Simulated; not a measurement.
# Bands, cutoff and cost in G0W0 for InS (GaSe type monolayer)

Wanted: a G0W0 gap for InS (GaSe type monolayer) that is converged in bands and cutoff, or an estimate of the limit.

Main program and level: unnamed code; G0W0 on PBE, plane waves, PAW; PAW set soft_1.

### Step 1. Starting point

The cell holds 4 atoms: 2 In and 2 S. Cell: a = 3.875 Å, b = 3.875 Å, c = 33.600 Å, α = 90.0°, β = 90.0°, γ = 120.0°. Vacuum lies along c.

As a file:

```cif
data_structure
_symmetry_space_group_name_H-M 'P 1'
_symmetry_Int_Tables_number 1
_cell_length_a 3.8747
_cell_length_b 3.8747
_cell_length_c 33.6000
_cell_angle_alpha 90.000
_cell_angle_beta 90.000
_cell_angle_gamma 120.000
_cell_volume 436.86
loop_
_atom_site_label
_atom_site_type_symbol
_atom_site_fract_x
_atom_site_fract_y
_atom_site_fract_z
_atom_site_occupancy
In1 In 0.33333 0.66667 0.54165 1
In2 In 0.33333 0.66667 0.45835 1
S3 S 0.66667 0.33333 0.57719 1
S4 S 0.66667 0.33333 0.42281 1
```

The structure was relaxed with PBE-D3(BJ). The runs that relaxed it are not among those shown. The Coulomb interaction is cut off across the vacuum.

### Step 2. 163 empty bands, screening to 30 eV

G0W0 replaces the xc potential by the self-energy, built once from these orbitals. Only a window of levels is corrected, while the sums run over the empty bands that the input names. This step takes PAW set soft_1 files.

Input file input.yaml:

```yaml
crystal:
  lattice:
    - [3.8746893249, 0.0, 0.0]
    - [-1.9373446625, 3.3555793872, 0.0]
    - [0.0, 0.0, 33.6]
  atoms:
    - { symbol: In, position: [0.3333333333, 0.6666666667, 0.5416468943] }
    - { symbol: In, position: [0.3333333333, 0.6666666667, 0.4583531057] }
    - { symbol: S, position: [0.6666666667, 0.3333333333, 0.5771881512] }
    - { symbol: S, position: [0.6666666667, 0.3333333333, 0.4228118488] }
  periodic: [true, true, false]
kpoints:
  mp_grid: { grid: [6, 6, 1] }
hamiltonian:
  xc: pbe
  pseudopotentials: { kind: paw, paw: { folder: soft_1 } }
scf:
  occupations: { method: fixed }
gw:
  n_empty_bands: 163
  ecut_chi: 30
  qp_bands: [v2, c2]
  qp_kpoints: band_edges
  screening: { model: contour_deformation }
```

The run is started by

```sh
$ dft run input.yaml --threads 8 --pin off --max-ram 17510MiB --backend cpu --events-out ev --progress --plain --runs-dir out
```

Numbers of over 12 decimals in the logs are rounded to 6 here.

What it wrote:

```text
Engine: dft, x86_64-unknown-linux-gnu
Pseudopotentials: kind: paw
Pseudopotential: In, paw, valence charge 13, recommended cutoff 420 eV (normal), soft_1/In.paw
Pseudopotential: S, paw, valence charge 6, recommended cutoff 420 eV (normal), soft_1/S.paw
Functional definition: PBE
  parameter kappa = 0.804
  parameter beta = 0.066725
  exchange = pbe_x(kappa = kappa, mu = beta*pi^2/3)
  correlation = pbe_c(beta = beta)
Crystal: 4 atoms, lattice volume = 436.861 Å³
Basis set: ecut = 420 eV, 8657 PW (Γ)
Bands: 23, of which v1, the nominal top of the filled ones, is band 19 counted from 1 (18 counted from 0)
Symmetry: 12 space group operations
Space group: P-6m2 (ITA 187), of the structure as read, at distance tolerance 7.6e-5 Å
k-points: 7 of 36 (time reversal used)
Non-local potential: In, projectors of the file, l = 0: 2, l = 1: 2, l = 2: 2, l = 3: 1
Non-local potential: S, projectors of the file, l = 0: 2, l = 1: 2, l = 2: 1
PAW form: soft (Blöchl's): semilocal exchange-correlation on the pseudo side does not see the compensation charge
PAW one-centre angular grid: In, 590 points (default); XC on 64 Gauss nodes
PAW one-centre angular grid: S, 110 points (default); XC on 64 Gauss nodes
Initial density: superposition of atomic densities (neutral atoms: chi_scale 0, normalization atom)
Initial wavefunctions: pseudopotential atomic-orbital guess
Functional: x = pbe(κ = 0.804, μ = 0.219515), c = pbe(β = 0.066725)
SCF iter   1: F=—  HF=-13002.889013 eV  |F-HF|=—  |Δ(HF+E_count)|=         —  Δρ=1.88e-2  dr2=3.30e0  ethr=3.10e-3  ⟨swp⟩=7.3  Hψ=909  notcnv=0  defer=14
preconditioner: auto → Resta (q_TF=auto, 1.816 Å⁻¹)  ε∞=1.7  [insulator: Δε(μ)=2.036 eV  Ē_g=13.066 eV  n_scr=18 (ndim 8)  ℏωp=11.0 eV  f_vac=0.729  ε∞_Penn≈1.7  vacuum switching on, ρ_ref=1.2e-2 e/Å³]
SCF iter   2: F=—  HF=-13002.213935 eV  |F-HF|=—  |Δ(HF+E_count)|=   6.75e-1  Δρ=9.82e-3  dr2=9.66e-1  ethr=3.10e-3  ⟨swp⟩=5.0  Hψ=492  notcnv=0  defer=14
SCF iter   3: F=—  HF=-13002.075122 eV  |F-HF|=—  |Δ(HF+E_count)|=   1.39e-1  Δρ=5.06e-3  dr2=1.26e-1  ethr=2.54e-3  ⟨swp⟩=4.7  Hψ=378  notcnv=0  defer=14
SCF iter   4: F=—  HF=-13002.065615 eV  |F-HF|=—  |Δ(HF+E_count)|=   9.51e-3  Δρ=1.92e-3  dr2=1.33e-2  ethr=3.32e-4  ⟨swp⟩=3.7  Hψ=344  notcnv=0  defer=14
SCF iter   5: F=—  HF=-13002.066408 eV  |F-HF|=—  |Δ(HF+E_count)|=   7.92e-4  Δρ=2.74e-4  dr2=4.04e-4  ethr=3.49e-5  ⟨swp⟩=2.7  Hψ=284  notcnv=0  defer=14
SCF iter   6: F=—  HF=-13002.066591 eV  |F-HF|=—  |Δ(HF+E_count)|=   1.84e-4  Δρ=6.18e-5  dr2=1.52e-5  ethr=1.06e-6  ⟨swp⟩=3.4  Hψ=400  notcnv=0  defer=14
SCF iter   7: F=—  HF=-13002.066605 eV  |F-HF|=—  |Δ(HF+E_count)|=   1.35e-5  Δρ=1.02e-5  dr2=9.50e-7  ethr=4.00e-8  ⟨swp⟩=3.0  Hψ=356  notcnv=0  defer=14
SCF iter   8: F=—  HF=-13002.066605 eV  |F-HF|=—  |Δ(HF+E_count)|=   7.48e-8  Δρ=3.34e-6  dr2=1.02e-7  ethr=2.63e-10  ⟨swp⟩=16.3  Hψ=1098  notcnv=0
SCF iter   9: F=-13002.066605 eV  HF=-13002.066605 eV  |F-HF|=2.44e-9  |Δ(HF+E_count)|=   9.05e-9  Δρ=8.61e-7  dr2=3.41e-9  ethr=2.63e-10  ⟨swp⟩=3.0  Hψ=375  notcnv=0
SCF 1 converged in 9 iterations: F = -13002.066605 eV  dr2 = 3.41e-9
  greatest PAW one-centre occupation: 0.982 electrons in one spin orbital (limit 2), on the In atom at site 1 (counted from 0), in its partial waves of l = 2
NSCF: frozen V_eff on 7 k-points
G₀W₀ screening: q 1/7
[... further progress lines ...]
SCF converged after 9 iterations
Free energy (F): -13002.066605 eV
Harris-Foulkes:  -13002.066605 eV  (|F-HF|=2.44e-9)
Internal energy: -13002.066605 eV  (E = F + TS)
E sigma→0 (E₀):  -13002.066605 eV
Fermi energy:    -6.407408 eV
--- Per-component energies (eV) ---
  E_band       = -596.266307
  E_kinetic    = 646.661852
  E_local      = -64767.079190  (includes V_loc(G=0)·N_el)
  E_nonlocal   = 723.581568
  E_hartree    = 31858.895513
  E_xc         = -462.026020
  E_vxc        = -341.957059  (∫ρ·V_xc dr)
  E_paw        = -9636.850201  (= ΣΔE_a)
  E_vpaw       = -575.260599  (= ΣTr[D̂ρ^β])
  E_aug_tail   = 0.000293  (compensation charges beyond the density's cutoff)
  E_ewald      = 28634.749579
  E_smearing   = -0.000000  (= −TS)
  E_closure    = -0.000000  (closes the sum)
  Σ components = -13002.066605   (vs F -13002.066605, Δ=0.00e0)
--- Band table (eV; the first three rows and the last of 7) ---
  k-point 0: bands = [... 15 lower, -7.1193, -7.0579, -7.0579, -6.4925, -4.5500, -3.1141, -0.7844, -0.7844]
  k-point 1: bands = [... 15 lower, -7.9812, -7.4052, -7.3133, -6.4074, -3.7010, -2.4524, -1.6391, -0.6909]
  k-point 2: bands = [... 15 lower, -8.1856, -7.9009, -7.7603, -6.6648, -3.6524, -3.4159, -1.6145, -1.1932]
  k-point 6: bands = [... 15 lower, -9.3508, -8.1883, -7.7791, -7.2946, -3.6757, -2.8667, -2.1400, -1.0938]
--- G₀W₀: contour deformation, 6 samples at zero and on the imaginary axis and 2 off it, 36 q-points, 163 empty bands' worth ---
  eigenvalues of the whole cell's RPA ε∞ on this k-mesh (on a slab, of 1 + 4πα/V) = 1.1961, 2.4118, 2.4118; static W/v taken at q = 0 is 0.583793
  gw.qp_kpoints: band_edges: 7 of 7 stored k-points solved, in 1 pass; an edge of the gap read off the rows below is read off those points alone
    ik  band        ε_KS         Σx   Σc(E_QP)       V_xc       Z   E_QP_lin       E_QP  E_QP is
     0    18     -7.0579   -18.7063     2.3914   -16.0689  0.7456    -7.3053    -7.3039  root
     0    19     -6.4925   -15.9735     1.8348   -13.7637  0.7522    -6.8705    -6.8675  root
     0    20     -4.5500    -9.8813    -2.6485   -13.5242  0.7855    -3.5379    -3.5557  root
     0    21     -3.1141    -7.9305    -3.2400   -12.1540  0.7884    -2.1107    -2.1306  root
     1    18     -7.3133   -18.5136     2.4550   -15.7750  0.7426    -7.5988    -7.5969  root
     1    19     -6.4074   -16.1733     1.8382   -13.9896  0.7542    -6.7555    -6.7530  root
     1    20     -3.7010   -10.5234    -2.8028   -14.4953  0.7748    -2.5013    -2.5319  root
     1    21     -2.4524    -7.4734    -3.3629   -11.8409  0.7787    -1.4232    -1.4478  root
     2    18     -7.7603   -18.2354     2.5844   -15.3099  0.7366    -8.1045    -8.1014  root
     2    19     -6.6648   -16.1299     1.8302   -13.9560  0.7551    -7.0110    -7.0085  root
     2    20     -3.6524    -7.2503    -2.9879   -11.0013  0.7863    -2.8772    -2.8893  root
     2    21     -3.4159   -10.1679    -3.0040   -14.4420  0.7752    -2.1061    -2.1458  root
     3    18     -7.9604   -18.1206     2.6439   -15.1135  0.7338    -8.3273    -8.3236  root
     3    19     -7.2194   -15.3165     1.7898   -13.0989  0.7547    -7.6515    -7.6472  root
     3    20     -3.9708    -8.0227    -2.7723   -11.5128  0.7833    -3.2429    -3.2529  root
     3    21     -3.6490    -9.7726    -2.9546   -13.9676  0.7808    -2.3737    -2.4086  root
     4    18     -7.9595   -17.9433     2.5877   -14.9817  0.7328    -8.3373    -8.3333  root
     4    19     -6.4903   -16.3143     1.8413   -14.1471  0.7552    -6.8184    -6.8162  root
     4    20     -3.1179   -10.8445    -3.0432   -15.2211  0.7666    -1.7360    -1.7845  root
     4    21     -2.8004    -7.6675    -3.1422   -11.6866  0.7761    -1.9036    -1.9235  root
     5    18     -7.9070   -17.5467     2.8671   -14.2541  0.7133    -8.3398    -8.3325  root
     5    19     -7.0080   -15.7297     1.8068   -13.5429  0.7561    -7.3912    -7.3880  root
     5    20     -3.5176    -7.9373    -2.8593   -11.5317  0.7788    -2.7711    -2.7826  root
     5    21     -3.1222   -10.3572    -3.0568   -14.7577  0.7722    -1.7310    -1.7786  root
     6    18     -7.7791   -17.6217     2.8626   -14.3444  0.7155    -8.2006    -8.1939  root
     6    19     -7.2946   -15.1387     1.6651   -13.0699  0.7630    -7.7018    -7.6983  root
     6    20     -3.6757    -7.2372    -2.8544   -10.7410  0.7823    -3.0178    -3.0263  root
     6    21     -2.8667   -10.4528    -3.1584   -15.0048  0.7699    -1.4182    -1.4731  root
```

The job ended after 18 s (8 threads of INTEL XEON PLATINUM 8581C at 2.10GHz (Emerald Rapids), shared host; peak memory 2.9 GiB; 2 min of CPU time).

In the SCF lines HF is the Harris–Foulkes energy and dr2 the Hartree energy of the density residual, in eV; the loop may stop once dr2 is under the threshold and the program's other checks hold. Hψ counts applications of the Hamiltonian.

Numbers from this step:

```
bands summed                                 : 182
plane waves in the screening matrix          : 169
q-points in the mesh                         : 36
G0W0 gap on the mesh                         : 3.197 eV
k of the valence top                         : 0, 0.1667, 0
k of the conduction bottom                   : 0, 0, 0
starting gap on the mesh                     : 1.857 eV
Z at the valence top                         : 0.7542
Z at the conduction bottom                   : 0.7855
least direct G0W0 gap on the computed points : 3.312 eV
```

The gap on the mesh goes from 1.86 eV to 3.20 eV, a correction of +1.34 eV. Between the two edge states, bare exchange in place of the xc potential would open the gap by 5.83 eV, and correlation takes back 4.49 eV.

### Step 3. 404 empty bands, screening to 55 eV

Another rung: the empty bands reach about as high as the screening cutoff, so the two stay in balance.

input.yaml, as its differences from that of step 2:

```diff
@@ -18,5 +18,6 @@
   occupations: { method: fixed }
+  convergence: { dr2_threshold: 1.0e-10 }
 gw:
-  n_empty_bands: 163
-  ecut_chi: 30
+  n_empty_bands: 404
+  ecut_chi: 55.0
   qp_bands: [v2, c2]
```

What it wrote:

```text
[...]
Crystal: 4 atoms, lattice volume = 436.861 Å³
Basis set: ecut = 420 eV, 8657 PW (Γ)
Bands: 23, of which v1, the nominal top of the filled ones, is band 19 counted from 1 (18 counted from 0)
[... 1 set-up line as in the run before ...]
[...]
k-points: 7 of 36 (time reversal used)
[...]
SCF iter   1: F=—  HF=-13002.889013 eV  |F-HF|=—  |Δ(HF+E_count)|=         —  Δρ=1.88e-2  dr2=3.30e0  ethr=3.10e-3  ⟨swp⟩=7.3  Hψ=909  notcnv=0  defer=14
[...]
SCF iter  11: F=-13002.066605 eV  HF=-13002.066605 eV  |F-HF|=5.09e-11  |Δ(HF+E_count)|=  4.55e-11  Δρ=4.05e-8  dr2=1.34e-11  ethr=1.00e-12  ⟨swp⟩=15.0  Hψ=1007  notcnv=0
SCF 1 converged in 11 iterations: F = -13002.066605 eV  dr2 = 1.34e-11
[...]
NSCF: frozen V_eff on 7 k-points
G₀W₀ screening: q 1/7
[... further progress lines ...]
SCF converged after 11 iterations
Free energy (F): -13002.066605 eV
[...]
Internal energy: -13002.066605 eV  (E = F + TS)
E sigma→0 (E₀):  -13002.066605 eV
Fermi energy:    -6.407394 eV
[...]
--- Band table (eV; the first three rows and the last of 7) ---
  k-point 0: bands = [... 15 lower, -7.1193, -7.0579, -7.0579, -6.4925, -4.5500, -3.1141, -0.7844, -0.7844]
  k-point 1: bands = [... 15 lower, -7.9812, -7.4052, -7.3133, -6.4074, -3.7010, -2.4524, -1.6391, -0.6908]
  k-point 2: bands = [... 15 lower, -8.1856, -7.9009, -7.7603, -6.6648, -3.6524, -3.4159, -1.6144, -1.1932]
  k-point 6: bands = [... 15 lower, -9.3508, -8.1883, -7.7791, -7.2946, -3.6757, -2.8666, -2.1400, -1.0937]
[...]
bands read: the sum over 423 bands ends inside a degenerate multiplet in 1 slot, whose members it reads at an even weight; the widest, k=0: bands 423 to 424 (counted from 1) at 1/2 each
[...]
0    18     -7.0579   -18.7064     2.1400   -16.0689  0.7386    -7.5610    -7.5553  root
     0    19     -6.4925   -15.9735     1.6108   -13.7637  0.7457    -7.0996    -7.0915  root
     0    20     -4.5500    -9.8813    -2.9033   -13.5242  0.7794    -3.8016    -3.8104  root
     0    21     -3.1141    -7.9305    -3.4870   -12.1540  0.7847    -2.3679    -2.3776  root
     1    18     -7.3133   -18.5136     2.2091   -15.7751  0.7361    -7.8495    -7.8427  root
     1    19     -6.4074   -16.1733     1.5938   -13.9896  0.7478    -7.0049    -6.9973  root
     1    20     -3.7010   -10.5234    -3.1073   -14.4953  0.7687    -2.8217    -2.8364  root
     1    21     -2.4524    -7.4734    -3.6264   -11.8409  0.7764    -1.6984    -1.7113  root
[...]
6    18     -7.7791   -17.6217     2.6559   -14.3444  0.7091    -8.4152    -8.4006  root
     6    19     -7.2946   -15.1387     1.3714   -13.0699  0.7598    -8.0027    -7.9920  root
     6    20     -3.6757    -7.2372    -3.0067   -10.7410  0.7812    -3.1739    -3.1786  root
     6    21     -2.8666   -10.4528    -3.5359   -15.0048  0.7658    -1.8257    -1.8505  root
```

Run time: 68 s. Hardware: 8 threads; peak memory 7.3 GiB.

This step gave:

- bands summed: 423
- plane waves in the screening matrix: 419
- q-points in the mesh: 36
- G0W0 gap on the mesh: 3.187 eV
- k of the valence top: 0, 0.1667, 0
- k of the conduction bottom: 0, 0, 0
- starting gap on the mesh: 1.857 eV
- Z at the valence top: 0.7478
- Z at the conduction bottom: 0.7794
- least direct G0W0 gap on the computed points: 3.281 eV

Against the run with 6×6×1 mesh, 163 empty bands, screening to 30 eV, PAW set soft_1 files, the gap moves by −0.010 eV.

### Step 4. The runs together

Times are wall times on 8 threads of INTEL XEON PLATINUM 8581C at 2.10GHz (Emerald Rapids), shared host, good to a factor of about two.

| mesh | files | frequency | bands summed | cutoff (eV) | start (eV) | G0W0 (eV) | time | host memory (GiB) |
| --- | --- | --- | --- | --- | --- | --- | --- | --- |
| 6×6×1 | PAW set soft_1 | contour deformation | 182 | 30 | 1.857 | 3.197 | 18 s | 2.9 |
| 6×6×1 | PAW set soft_1 | contour deformation | 423 | 55 | 1.857 | 3.187 | 68 s | 7.3 |

The parts of the quasiparticle energy at the two band edges (eV; QP = start + Σx + Σc − Vxc):

| run | edge | start | Σx | Σc | Vxc | Z | QP |
| --- | --- | --- | --- | --- | --- | --- | --- |
| 182 bands | valence top | -6.41 | -16.17 | 1.84 | -13.99 | 0.75 | -6.75 |
| 182 bands | conduction bottom | -4.55 | -9.88 | -2.65 | -13.52 | 0.79 | -3.56 |
| 423 bands | valence top | -6.41 | -16.17 | 1.59 | -13.99 | 0.75 | -7.00 |
| 423 bands | conduction bottom | -4.55 | -9.88 | -2.90 | -13.52 | 0.78 | -3.81 |

### Step 5. Results

```
182 bands, 30 eV                    : 3.197 eV
423 bands, 55 eV                    : 3.187 eV
estimated limit in bands and cutoff : 3.18 eV
mesh and start                      : 6×6×1, PBE
```

In words: A line in one over the bands through the two rungs gives 3.18 eV, −0.01 eV from the top rung; with two points alone it is an unchecked estimate. The rungs stand 0.02 eV (182 bands) and 0.01 eV (423 bands) from it. From 182 to 423 bands the gap moves by −0.01 eV while the time grows 3.8-fold. Σc changes by −0.24 eV at the valence top and −0.25 eV at the conduction bottom, so the levels themselves move more than the gap between them. The mesh in the plane is coarse for a sheet; gap and any exciton binding can still move on denser ones. The many-body steps are scalar-relativistic: spin-orbit coupling is not in them.

[Paths, hosts, dates, memory and timing lines, banners, echoed tables and standing remarks are left out of the program output.]

[Logs are printed without paths, hosts, clocks, repeated set-up lines and the standing remarks that a program may print on its own settings, such as how far it seeks lower states.]

[Runs of the session that timed out or met a known fault of the program may be left out.]

[Cells called generated may have been cut or substituted from an entry of the Crystallography Open Database or the Materials Project.]

[Hosts, paths, dates, database ids (printed as entryN), source tags and the programs' standing remarks are cut or masked in the printed files.]
